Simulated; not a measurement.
# Offsets and T(E) for GaSb/InP, part 5 of 5

Is the second crystal in GaSb/InP a barrier for electrons, for holes, or both? The lead is GaSb zinc blende(111) and the layer set into it InP zinc blende(111), on a common net of side 4.398 Å (+0.0 % and +4.4 % against typed lattice constants near PBE's). Layer spacings come from each crystal relaxed along the normal on that net, and the joins take bond lengths estimated from both crystals. The first steps treat the bulk crystals alone. r2SCAN has lattice constants of its own, so the true strain differs.

r2SCAN DFT, plane waves, PAW files (the session's first sound run).

So far. Step 12 (Relaxing the interfaces): The largest force component on a free atom ends at 0.013 eV/Å. Step 13 (T(E) with relaxed joins, stack GaSb 10 / InP 6, barrier …): At the listed wavevectors the lead's channels close after +0.11 eV and open again at +0.31 eV (grid energies). At +0.51 eV, 0.2 eV over the upper of these grid energies, the mean transmission is 0.48, and at -0.09 eV it is 0.78. In the worse lead the potential repeats within 19 meV, which the program lets pass.

### 14. Band offsets on the relaxed joins

This step: Band offsets by the line-up of averaged potentials, r2SCAN DFT, plane waves, PAW files.

The spacings at the joins set the interface dipole, so the alignment is repeated on the relaxed stack.

align.yaml

```yaml
offset:
  left: { bulk: { run: GaSb.run }, window: [4.874, 10.627], period: 3.5127 }
  right: { bulk: { run: InP.run }, window: [19.845, 23.261], period: 3.3137 }
  interface: { run: relaxed.run, axis: 3 }
```

The run is started by

```
$ dft align-bands align.yaml -- --threads 4 --pin off
```

Numbers of over 12 decimals in the logs are rounded to 6 here.

Log:

```text
valence offset -0.681 eV, conduction offset -0.494 eV (right less left)
[...]
line-up -1.1955 eV
```

Wall time 0.07 s (4 threads of Arm Neoverse V2, shared host).

Numbers from this step:

* valence-band offset: -0.6812 eV
* conduction-band offset: -0.4943 eV
* line-up of the mean potentials: -1.195 eV
* climb of the potential across the left window: 0.02308 eV
* climb of the potential across the right window: -0.009754 eV

The valence offset is -0.68 eV. Inside the windows the averaged potential varies by 0.023 eV at most, within the program's limit of 0.03 eV. By hand: the valence edge lies +2.294 eV from the mean potential in the first crystal and +2.808 eV in the second, and the means differ by -1.195 eV across the join, so the offset is (+2.808) − (+2.294) + (-1.195) = -0.681 eV.

### 15. A check of the settings

In this try the input is made faulty on purpose, to show what that does.

This step: r2SCAN DFT, plane waves, PAW files; ballistic transmission by layer matching, the first crystal as both leads; changed: scf.max_iter = 1.

System of this step: GaSb (10) / InP (2). The cell holds 12 atoms: 5 Sb, 5 Ga, 1 P and 1 In. Cell: a = 4.398 Å, b = 4.398 Å, c = 20.877 Å, α = 90.0°, β = 90.0°, γ = 120.0°. Regions: 0: GaSb, 10 atoms (5 Sb and 5 Ga); 1: InP, 2 atoms (1 P and 1 In). The structure's axis is c.

input.yaml

```yaml
crystal:
  lattice:
    - [4.398, 0.0, 0.0]
    - [-2.199, 3.8087797258, 0.0]
    - [0.0, 0.0, 20.8771942343]
  atoms:
    - { symbol: Sb, position: [0.0, 0.0, 0.0] }
    - { symbol: Ga, position: [0.3333333333, 0.6666666667, 0.0410290566] }
    - { symbol: Sb, position: [0.3333333333, 0.6666666667, 0.1682555958] }
    - { symbol: Ga, position: [0.6666666667, 0.3333333333, 0.2092846524] }
    - { symbol: Sb, position: [0.6666666667, 0.3333333333, 0.3365111916] }
    - { symbol: Ga, position: [0.0, 0.0, 0.3775402483] }
    - { symbol: Sb, position: [0.0, 0.0, 0.5047667875] }
    - { symbol: Ga, position: [0.3333333333, 0.6666666667, 0.5457958441] }
    - { symbol: Sb, position: [0.3333333333, 0.6666666667, 0.6730223833] }
    - { symbol: Ga, position: [0.6666666667, 0.3333333333, 0.7140514399] }
    - { symbol: P, position: [0.6666666667, 0.3333333333, 0.8266329621] }
    - { symbol: In, position: [0.0, 0.0, 0.8625109162] }
kpoints:
  mp_grid: { grid: [6, 6, 1] }
scf:
  occupations: { method: fermi_dirac, width: 0.02585 }
  max_iter: 1
hamiltonian:
  xc: r2scan
output:
  eigenvalues: true
  transmission:
    leads: [[4, 6]]
    kpoints: [[0.0, 0.0], [-0.0208, 0.0104]]
    e_range: [-1.59, 2.11]
    de: 0.05
  write_potential: true
  write_density: true
  volumetric_format: npy
```

The run is started by

```
$ dft run input.yaml --threads 4 --pin off --max-ram 10240MiB --backend cpu --events-out ev --progress --plain --runs-dir out
```

Log:

```text
Engine: dft, aarch64-unknown-linux-gnu
Pseudopotentials: kind: paw
Pseudopotential: Sb, paw, valence charge 15, recommended cutoff 500 eV (meta_gga), Sb.paw
Pseudopotential: Ga, paw, valence charge 13, recommended cutoff 500 eV (meta_gga), Ga.paw
Pseudopotential: P, paw, valence charge 5, recommended cutoff 500 eV (meta_gga), P.paw
Pseudopotential: In, paw, valence charge 13, recommended cutoff 500 eV (meta_gga), In.paw
Functional definition: r2SCAN
  parameter k0 = 0.174
  parameter k1 = 0.065
  parameter a1 = 4.9479
  exchange = r2scan_x(k0 = k0, k1 = k1, a1 = a1)
  correlation = r2scan_c
Crystal: 12 atoms, lattice volume = 349.714 Å³
Basis set: ecut = 500 eV, 8765 PW (Γ), exchange–correlation on 144×144×640 points (64 copies of the dense FFT grid, shifted against one another)
Bands: 95, of which v1, the nominal top of the filled ones, is band 79 counted from 1 (78 counted from 0)
Symmetry: 6 space group operations
Space group: P3m1 (ITA 156), of the structure as read, at distance tolerance 7.0e-5 Å
k-points: 7 of 36 (time reversal used)
Non-local potential: Sb, projectors of the file, l = 0: 2, l = 1: 2, l = 2: 2, l = 3: 2
Non-local potential: Ga, projectors of the file, l = 0: 2, l = 1: 2, l = 2: 3, l = 3: 1
Non-local potential: P, projectors of the file, l = 0: 2, l = 1: 2, l = 2: 2
Non-local potential: In, projectors of the file, l = 0: 2, l = 1: 2, l = 2: 2, l = 3: 2
PAW form: soft (Blöchl's): semilocal exchange-correlation on the pseudo side does not see the compensation charge
PAW frozen core: Sb, regenerated for the run's functional (the file was generated under x = pbe(κ = 0.804, μ = 0.219515), c = pbe(β = 0.066725))
PAW frozen core: Ga, regenerated for the run's functional (the file was generated under x = pbe(κ = 0.804, μ = 0.219515), c = pbe(β = 0.066725))
PAW frozen core: P, regenerated for the run's functional (the file was generated under x = pbe(κ = 0.804, μ = 0.219515), c = pbe(β = 0.066725))
PAW frozen core: In, regenerated for the run's functional (the file was generated under x = pbe(κ = 0.804, μ = 0.219515), c = pbe(β = 0.066725))
PAW one-centre angular grid: Sb, 590 points (default); XC on 160 Gauss nodes
PAW one-centre angular grid: Ga, 590 points (default); XC on 160 Gauss nodes
PAW one-centre angular grid: P, 302 points (default); XC on 160 Gauss nodes
PAW one-centre angular grid: In, 590 points (default); XC on 289 of its mesh's 2783 points in the sphere
Initial density: superposition of atomic densities (neutral atoms: chi_scale 0, normalization atom), corrected by the library's trained network
Initial wavefunctions: pseudopotential atomic-orbital guess
Functional: x = r2scan, c = r2scan; τ floored in thin density (d = 2e-4 eV/Å³)
SCF iter   1: F=—  HF=-57820.840034 eV  |F-HF|=—  |Δ(HF+E_count)|=         —  Δρ=7.20e-3  dr2=1.05e-1  dr2_τ=2.24e-2  ethr=1.77e-3  ⟨swp⟩=8.7  Hψ=7245  notcnv=0
preconditioner: auto → LDOS  [insulator: Δε(μ)=0.129 eV  Ē_g=14.250 eV  σ=0.026 eV  W_gap=0.84  n_scr=80 (ndim 8)  ℏωp=20.6 eV  f_vac=0.089  D(μ)=0.40/eV (n_scr^D=2)  ε∞_Penn≈3.1  β→1.0]
Error: did not converge after 1 iterations: dr2 = 1.05e-1 (threshold 1.00e-7), under the density mixer `msr1`, which `scf.mixing.algorithm: auto` chose by the deck's other keys (type `scf.mixing.algorithm: msr1` to keep it); raise `scf.max_iter`, which need not help a stalled SCF, or adjust the mixing (`scf.mixing`) or, under a smearing, its width (`scf.occupations.width`, in either direction: another width is another result); this SCF holds its density and magnetisation to the symmetry operations that it keeps, and cannot end on a state that breaks one of them: if the state sought breaks one, re-run with `crystal.symmetry.detect: [rest of the remark cut]
```

Elapsed: 5.8 s, on 4 threads; peak memory 1.7 GiB.

No converged result was reached; the numbers in the log don't describe the system.

The program's message: “Error: did not converge after 1 iterations: dr2 = 1.05e-1 (threshold 1.00e-7), under the density mixer `msr1`, which `scf.mixing.algorithm: auto` chose by the deck's other keys (type `scf.mixing.algor …”

The fault put into the input: too few SCF iterations (scf.max_iter = 1).

### 16. A check of the settings

This step: r2SCAN DFT, plane waves, PAW files; ballistic transmission by layer matching, the first crystal as both leads; changed: scf.convergence.dr2_threshold = 1e-05, total_charge = -1.

This run repeats an earlier one, its twin (the barrier run, GaSb 10 / InP 2), with two settings changed (scf.convergence.dr2_threshold, total_charge; files written aside). It is meant to test whether the numerical route changes the result or only the time and what a charged cell does. Where the input is shown as a difference, that is against the step before, not the twin.

Changes to input.yaml since step 15:

```diff
@@ -22,3 +22,4 @@
   occupations: { method: fermi_dirac, width: 0.02585 }
-  max_iter: 1
+  max_iter: 120
+  convergence: { dr2_threshold: 1.0e-05 }
 hamiltonian:
@@ -35 +36,2 @@
   volumetric_format: npy
+total_charge: -1
```

Log:

```text
[...]
Crystal: 12 atoms, lattice volume = 349.714 Å³
Basis set: ecut = 500 eV, 8765 PW (Γ), exchange–correlation on 144×144×640 points (64 copies of the dense FFT grid, shifted against one another)
Bands: 96, of which v1, the nominal top of the filled ones, is band 80 counted from 1 (79 counted from 0)
Symmetry: 6 space group operations
[...]
k-points: 7 of 36 (time reversal used)
[...]
SCF iter   1: F=—  HF=-57813.641899 eV  |F-HF|=—  |Δ(HF+E_count)|=         —  Δρ=1.65e-2  dr2=8.90e0  dr2_τ=3.08e-2  ethr=1.77e-3  ⟨swp⟩=6.9  Hψ=2643  notcnv=0  defer=9
[...]
SCF iter   8: F=-57812.952526 eV  HF=-57812.952529 eV  |F-HF|=2.54e-6  |Δ(HF+E_count)|=   7.06e-6  Δρ=3.31e-5  dr2=6.74e-6  dr2_τ=1.90e-7  ethr=6.29e-9  ⟨swp⟩=10.9  Hψ=3440  notcnv=0
SCF 1 converged in 8 iterations: F = -57812.952526 eV  dr2 = 6.74e-6
[...]
transmission: 13 of 58 steps passed
transmission: 21 of 58 steps passed
[...]
transmission: 58 of 58 steps passed
SCF converged after 8 iterations
Free energy (F): -57812.952526 eV
[...]
Internal energy: -57812.947034 eV  (E = F + TS)
E sigma→0 (E₀):  -57812.949780 eV
Entropy (-TS):   -0.005492 eV (-0.458 meV/atom)
Fermi energy:    8.218368 eV
[...]
--- Band table (eV; the first three rows and the last of 7) ---
  k-point 0: bands = [... 76 lower, 6.9235, 6.9235, 6.9405, 7.0735, 7.4326, 7.5642, 7.6880, 8.0226, ... 12 higher]
  k-point 1: bands = [... 76 lower, 6.3507, 6.5311, 6.5607, 8.2884, 8.6802, 8.7627, 8.8236, 8.8672, ... 12 higher]
  k-point 2: bands = [... 76 lower, 5.6702, 5.7251, 6.0507, 8.1247, 8.3333, 8.4090, 8.6280, 8.8561, ... 12 higher]
  k-point 6: bands = [... 76 lower, 5.0098, 5.1745, 5.2888, 8.9827, 9.0199, 9.0802, 10.1595, 10.2073, ... 12 higher]
--- Transmission ---
  basis      : 169 plane waves across, 29 finite elements along
  points     : 2, as listed
[...]
channels       : 0.000000e0 a spin
[...]
slowest decay  : 0.0755 /Å at (-0.0208, 0.0104)
  junction   : crystal 0 to crystal 0, 8.78 to 26.15 Å
    transmission   : 0.000000e0 a spin
[...]
```

Elapsed: 29 s, on 4 threads; peak memory 1.8 GiB.

Residual by cycle:

cycle, log10 residual and a bar from the least value:
```
        1        0.9 ##############################
        2       -0.4 #######################
        3       -0.6 #######################
        4       -1.5 ##################
        5       -2.6 #############
        6       -3.3 #########
        7       -4.0 ######
        8       -5.2
```

The run finished with changed settings (scf.convergence.dr2_threshold = 1e-05 and total_charge = -1); it serves as a test.

The mean transmission between -1.59 and +2.11 eV is 0.475 against 0.761 in the twin: a change of -38 %.

Side by side:

| quantity | this run | sound run | difference |
| --- | --- | --- | --- |
| free energy (eV) | -57812.95 | -57820.88 | 7.93 |
| Fermi energy (eV) | 8.2184 | 7.0387 | 1.18 |
| potential step in the lower lead (meV) | 39.2 | 18.9 | 20.3 |

The two runs differ clearly in the potential step in the lower lead: 39.2 meV against 18.9 meV.

### 17. Outcome

* valence-band offset (barrier less lead): -0.692 eV
* conduction-band offset (barrier less lead): -0.505 eV
* valence-band offset, relaxed joins: -0.681 eV
* conduction-band offset, relaxed joins: -0.494 eV

**Reading.** On joins as laid the valence offset is -0.69 eV and the conduction offset -0.51 eV. The gap is broken (type III): one crystal's valence edge lies above the other's conduction edge. The offsets join the lowest edges, whatever their valley, so carriers of one wavevector can meet a higher barrier. On relaxed joins the offsets are -0.68 and -0.49 eV, of the same type. r2SCAN still narrows gaps, if less than LDA and GGA do, and that error enters the offsets. The transmission is the mean over the listed wavevectors alone, without spin-orbit coupling.

[Logs are printed without paths, hosts, clocks, repeated set-up lines and the standing remarks that a program may print on its own settings, such as how far it seeks lower states.]

[Hosts, paths, dates, database ids (printed as entryN), source tags and the programs' standing remarks are cut or masked in the printed files.]
